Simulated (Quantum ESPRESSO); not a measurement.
# Band extrema and thermoelectric coefficients of Al3GaN4 (ordered alloy, x = 0.25, cubic ordering, run in its primitive cell, cell built by hand), part 5 of 8

Wanted: the gap, valleys, effective masses and constant-relaxation-time transport of Al3GaN4 (ordered alloy, x = 0.25, cubic ordering, run in its primitive cell, cell built by hand).

Quantum ESPRESSO 7.5; DFT PBEsol, scalar-relativistic, plane waves, GBRV ultrasoft pseudopotentials.

So far, gap on the ground-state mesh (eV): step 2 (a first look on a coarse mesh) 3.22; step 3 (relaxing cell and atoms, occupations fixed, SCF threshold …) 3.31. The relaxed cell has a = 4.409 Å (conventional setting).

The structure was built from a prototype and need not be the compound's stable phase.

**6. Bands along a path**

Eigenvalues along a path through the zone show the dispersion between the points of the mesh.

A path through the symmetry points, for the eye.

Input file bands.in:

```
 &control
  verbosity = 'high'
    calculation='bands',
    prefix='x',
    outdir='./tmp',
    pseudo_dir='./pseudo',
 /
 &system
  nbnd = 38
    ibrav=0,
    nat=8,
    ntyp=3,
    ecutwfc=45.0,
    ecutrho=270.0,
    occupations='fixed',
 /
 &electrons
  diago_full_acc = .true.
  diago_thr_init = 1.0d-9
    conv_thr=1.0d-12,
    mixing_beta=0.7,
    electron_maxstep=100,
 /
ATOMIC_SPECIES
 Ga     69.7230  Ga.upf
 Al     26.9815  Al.upf
 N      14.0070  N.upf
CELL_PARAMETERS angstrom
     4.408518370    0.000000000    0.000000000
     0.000000000    4.408518370    0.000000000
     0.000000000    0.000000000    4.408518370
ATOMIC_POSITIONS crystal
 Ga     0.000000000   0.000000000   0.000000000
 Al     0.000000000   0.500000000   0.500000000
 Al     0.500000000   0.000000000   0.500000000
 Al     0.500000000   0.500000000   0.000000000
 N      0.255317350   0.255317350   0.255317350
 N      0.255317350   0.744682650   0.744682650
 N      0.744682650   0.255317350   0.744682650
 N      0.744682650   0.744682650   0.255317350
K_POINTS crystal
 50
   0.000000000  0.000000000  0.000000000 1
   0.000000000  0.062500000  0.000000000 1
   0.000000000  0.125000000  0.000000000 1
   0.000000000  0.187500000  0.000000000 1
   0.000000000  0.250000000  0.000000000 1
   0.000000000  0.312500000  0.000000000 1
   0.000000000  0.375000000  0.000000000 1
   0.000000000  0.437500000  0.000000000 1
      [... 42 more points cut here ...]
```

Command:

```bash
$ OMP_NUM_THREADS=1 mpirun -n 8 pw.x -nk 8 -in bands.in > bands.out
```

The program printed:

```text
[banner, memory and clock lines left out]
Program PWSCF v.7.5

     Atomic positions and unit cell read from directory:
     ./tmp/x.save/

     Message from routine setup:
     using ibrav=0 with symmetry is DISCOURAGED, use correct ibrav instead

     G-vector sticks info

     bravais-lattice index     =            0
     lattice parameter (alat)  =       8.3309  a.u.
     unit-cell volume          =     578.1953 (a.u.)^3
     number of atoms/cell      =            8
     number of atomic types    =            3
     number of electrons       =        48.00
     number of Kohn-Sham states=           38
     kinetic-energy cutoff     =      45.0000  Ry
     charge density cutoff     =     270.0000  Ry
     Exchange-correlation= SLA  PW   PSX  PSC
                           (   1   4  10   8   0   0   0)

     celldm(1)=   8.330892  celldm(2)=   0.000000  celldm(3)=   0.000000
     celldm(4)=   0.000000  celldm(5)=   0.000000  celldm(6)=   0.000000

     crystal axes: (cart. coord. in units of alat)
               a(1) = (   1.000000   0.000000   0.000000 )
               a(2) = (   0.000000   1.000000   0.000000 )
               a(3) = (   0.000000   0.000000   1.000000 )

     reciprocal axes: (cart. coord. in units 2 pi/alat)
               b(1) = (  1.000000  0.000000  0.000000 )
               b(2) = (  0.000000  1.000000  0.000000 )
               b(3) = (  0.000000  0.000000  1.000000 )

     PseudoPot. # 1 for Ga read from file:
     ./pseudo/Ga.upf
     Pseudo is Ultrasoft + core correction, Zval = 19.0
     Using radial grid of  871 points,  6 beta functions with:
                l(1) =   0
                l(2) =   0
                l(3) =   1
                l(4) =   1
                l(5) =   2
                l(6) =   2
     Q(r) pseudized with  8 coefficients,  rinner =    1.250   1.250   1.250
                                                       1.250   1.250

     PseudoPot. # 2 for Al read from file:
     ./pseudo/Al.upf
     Pseudo is Ultrasoft + core correction, Zval =  3.0
     Using radial grid of  893 points,  3 beta functions with:
                l(1) =   0
                l(2) =   1
                l(3) =   2
     Q(r) pseudized with  8 coefficients,  rinner =    0.900   0.900   0.900
                                                       0.900   0.900

     PseudoPot. # 3 for N  read from file:
     ./pseudo/N.upf
     Pseudo is Ultrasoft + core correction, Zval =  5.0
     Using radial grid of  729 points,  4 beta functions with:
                l(1) =   0
                l(2) =   0
                l(3) =   1
                l(4) =   1
     Q(r) pseudized with  8 coefficients,  rinner =    0.900   0.900   0.900

     atomic species   valence    mass     pseudopotential
     Ga               19.00    69.72300     Ga( 1.00)
     Al                3.00    26.98150     Al( 1.00)
     N                 5.00    14.00700     N ( 1.00)

     24 Sym. Ops. (no inversion) found

   Cartesian axes

     site n.     atom                  positions (alat units)
         1        Ga     tau(   1) = (   0.0000000   0.0000000   0.0000000  )
         2        Al     tau(   2) = (   0.0000000   0.5000000   0.5000000  )
         3        Al     tau(   3) = (   0.5000000   0.0000000   0.5000000  )
         4        Al     tau(   4) = (   0.5000000   0.5000000   0.0000000  )
         5        N      tau(   5) = (   0.2553173   0.2553173   0.2553173  )
         6        N      tau(   6) = (   0.2553173   0.7446827   0.7446827  )
         7        N      tau(   7) = (   0.7446827   0.2553173   0.7446827  )
         8        N      tau(   8) = (   0.7446827   0.7446827   0.2553173  )

   Crystallographic axes

     site n.     atom                  positions (cryst. coord.)
         1        Ga     tau(   1) = (  0.0000000  0.0000000  0.0000000  )
         2        Al     tau(   2) = (  0.0000000  0.5000000  0.5000000  )
         3        Al     tau(   3) = (  0.5000000  0.0000000  0.5000000  )
         4        Al     tau(   4) = (  0.5000000  0.5000000  0.0000000  )
         5        N      tau(   5) = (  0.2553173  0.2553173  0.2553173  )
         6        N      tau(   6) = (  0.2553173  0.7446827  0.7446827  )
         7        N      tau(   7) = (  0.7446827  0.2553173  0.7446827  )
         8        N      tau(   8) = (  0.7446827  0.7446827  0.2553173  )

     number of k points=    50
                       cart. coord. in units 2pi/alat
        k(    1) = (   0.0000000   0.0000000   0.0000000), wk =   0.0400000
        k(    2) = (   0.0000000   0.0625000   0.0000000), wk =   0.0400000
        k(    3) = (   0.0000000   0.1250000   0.0000000), wk =   0.0400000
        k(    4) = (   0.0000000   0.1875000   0.0000000), wk =   0.0400000
        k(    5) = (   0.0000000   0.2500000   0.0000000), wk =   0.0400000
        k(    6) = (   0.0000000   0.3125000   0.0000000), wk =   0.0400000
        [...]

                       cryst. coord.
        k(    1) = (   0.0000000   0.0000000   0.0000000), wk =   0.0400000
        k(    2) = (   0.0000000   0.0625000   0.0000000), wk =   0.0400000
        k(    3) = (   0.0000000   0.1250000   0.0000000), wk =   0.0400000
        k(    4) = (   0.0000000   0.1875000   0.0000000), wk =   0.0400000
        k(    5) = (   0.0000000   0.2500000   0.0000000), wk =   0.0400000
        k(    6) = (   0.0000000   0.3125000   0.0000000), wk =   0.0400000
        [...]

     Dense  grid:    43387 G-vectors     FFT dimensions: (  45,  45,  45)

     Smooth grid:    23583 G-vectors     FFT dimensions: (  36,  36,  36)

     Dynamical RAM for                 wfc:       1.71 MB

     Dynamical RAM for     wfc (w. buffer):       1.71 MB

     Dynamical RAM for           str. fact:       1.99 MB

     Dynamical RAM for           local pot:       0.00 MB

     Dynamical RAM for          nlocal pot:       3.46 MB

     Dynamical RAM for                qrad:       3.96 MB

     Dynamical RAM for          rho,v,vnew:       4.07 MB

     Dynamical RAM for           G-vectors:       2.66 MB

     Dynamical RAM for          h,s,v(r/c):       0.26 MB

     Dynamical RAM for          <psi|beta>:       0.04 MB

     Dynamical RAM for                 psi:       3.42 MB

     Dynamical RAM for                hpsi:       3.42 MB

     Dynamical RAM for                spsi:       3.42 MB

     Dynamical RAM for      wfcinit/wfcrot:       3.45 MB

     Dynamical RAM for           addusdens:      16.30 MB

     The potential is recalculated from file :
     ./tmp/x.save/charge-density

     Starting wfcs are   40 randomized atomic wfcs

     Band Structure Calculation
     Davidson diagonalization with overlap

     Computing kpt #:     1  of     7 on this pool

     Computing kpt #:     2  of     7 on this pool

     Computing kpt #:     3  of     7 on this pool

     Computing kpt #:     4  of     7 on this pool

     Computing kpt #:     5  of     7 on this pool

     Computing kpt #:     6  of     7 on this pool

     Computing kpt #:     7  of     7 on this pool

     ethr =  1.00E-09,  avg # of iterations = 39.9

     End of band structure calculation

          k = 0.0000 0.0000 0.0000 (  2945 PWs)   bands (ev):

   -84.1644 -84.1644 -84.1644  -7.3825  -5.6031  -5.6031  -5.6031  -4.8200
    -4.8200  -3.8570  -3.8570  -3.8570   2.0155   2.8980   2.8980   5.7760
     5.7760   5.7760   5.7895   5.7895   5.7895   7.8116   7.8116   7.8116
    11.1191  11.1191  11.1191  11.2168  14.6976  16.2879  16.2879  19.5580
    19.5580  19.5580  20.7919  21.0969  21.0969  22.8440

          k = 0.0000 0.0625 0.0000 (  2949 PWs)   bands (ev):

   -84.1645 -84.1644 -84.1644  -7.3642  -5.6108  -5.6043  -5.6043  -4.8198
    -4.8193  -3.8911  -3.8528  -3.8528   2.0494   2.9165   2.9318   5.7261
     5.7354   5.7354   5.7509   5.8001   5.8001   7.7098   7.7906   7.7906
    11.1484  11.2099  11.2099  11.3511  14.7586  16.3272  16.3538  19.4839
    19.5867  19.5867  20.7604  21.0377  21.0664  22.7360

          k = 0.0000 0.1250 0.0000 (  2946 PWs)   bands (ev):

   -84.1645 -84.1644 -84.1644  -7.3097  -5.6351  -5.6074  -5.6074  -4.8192
    -4.8173  -3.9865  -3.8409  -3.8409   2.1461   2.9718   3.0331   5.5833
     5.6108   5.6108   5.6395   5.8478   5.8478   7.4392   7.7272   7.7272
    11.2875  11.4690  11.4690  11.6629  14.9306  16.4463  16.5457  19.2765
    19.6709  19.6709  20.6553  20.8767  20.9760  22.3691

          k = 0.0000 0.1875 0.0000 (  2950 PWs)   bands (ev):

   -84.1645 -84.1644 -84.1644  -7.2203  -5.6798  -5.6121  -5.6121  -4.8183
    -4.8140  -4.1251  -3.8230  -3.8230   2.2929   3.0624   3.1998   5.3658
     5.4381   5.4381   5.4673   5.9268   5.9268   7.0663   7.6230   7.6230
    11.5354  11.8625  11.8625  12.0703  15.1836  16.6466  16.8476  18.9730
    19.8046  19.8046  20.4392  20.6690  20.8275  21.8110

     [... levels at further points cut ...]
          k = 0.5000 0.5000 0.0000 (  2968 PWs)   bands (ev):

   -84.1646 -84.1646 -84.1644  -6.0597  -5.9494  -5.9494  -5.5171  -4.7885
    -4.7826  -4.2987  -4.2987  -4.2197   2.6751   3.2890   3.3813   3.3813
     5.0895   5.0979   5.0979   5.2066   6.9590   7.2422   7.2593   7.2593
    15.0628  15.2655  15.2655  15.5194  15.7257  16.4942  16.4942  16.6862
    18.0659  18.9594  18.9594  19.2151  19.9047  20.0060

     XML data file, pseudopotentials, collected wavefunctions
```

The job ended after 10 s (8 MPI ranks of Arm Neoverse V2, shared host; peak memory 0.08 GiB).

The electronic bands at the labelled points (eV, zero at the Fermi or highest occupied level of the dense run; v1 is the highest filled band, c1 the lowest empty one):

| point | v4 | v3 | v2 | v1 | c1 | c2 | c3 | c4 |
| --- | --- | --- | --- | --- | --- | --- | --- | --- |
| Γ | -2.02 | 0.00 | 0.00 | 0.00 | 3.30 | 3.30 | 3.30 | 3.40 |
| halfway | -1.78 | -1.17 | -0.33 | -0.33 | 4.06 | 4.53 | 4.53 | 4.69 |
| X | -1.23 | -1.23 | -0.97 | -0.97 | 5.50 | 5.55 | 6.04 | 6.04 |
| halfway | -1.57 | -1.57 | -0.75 | -0.62 | 6.20 | 6.32 | 6.50 | 6.55 |
| M | -0.86 | -0.57 | -0.56 | -0.56 | 7.25 | 7.45 | 7.45 | 7.71 |
| halfway | -1.87 | -1.58 | -0.76 | -0.05 | 4.98 | 5.14 | 5.25 | 5.47 |
| Γ | -2.02 | 0.00 | 0.00 | 0.00 | 3.30 | 3.30 | 3.30 | 3.40 |
| halfway | -1.34 | -1.34 | -0.29 | -0.29 | 5.40 | 5.75 | 5.75 | 5.86 |
| R | -0.62 | -0.40 | -0.40 | -0.40 | 5.43 | 6.85 | 6.85 | 6.85 |
| halfway | -0.97 | -0.96 | -0.85 | -0.72 | 6.24 | 6.66 | 6.91 | 7.03 |
| X | -1.23 | -1.23 | -0.97 | -0.97 | 5.50 | 5.55 | 6.04 | 6.04 |
| jump to R | -0.62 | -0.40 | -0.40 | -0.40 | 5.43 | 6.85 | 6.85 | 6.85 |
| halfway | -0.81 | -0.59 | -0.51 | -0.51 | 6.35 | 7.44 | 7.44 | 7.47 |
| M | -0.86 | -0.57 | -0.56 | -0.56 | 7.25 | 7.45 | 7.45 | 7.71 |

The path shows a nearly direct (within 0.01 eV) gap of 3.30 eV (valence top between M and Γ, conduction bottom at Γ).

[end of part 5 of 8]

[Launcher and loader lines and one remark on files are left out of these logs.]

[Logs are printed without paths, hosts, clocks, repeated set-up lines and the standing remarks that a program may print on its own settings, such as how far it seeks lower states.]

[Hosts, paths, dates, database ids (printed as entryN), source tags and the programs' standing remarks are cut or masked in the printed files.]
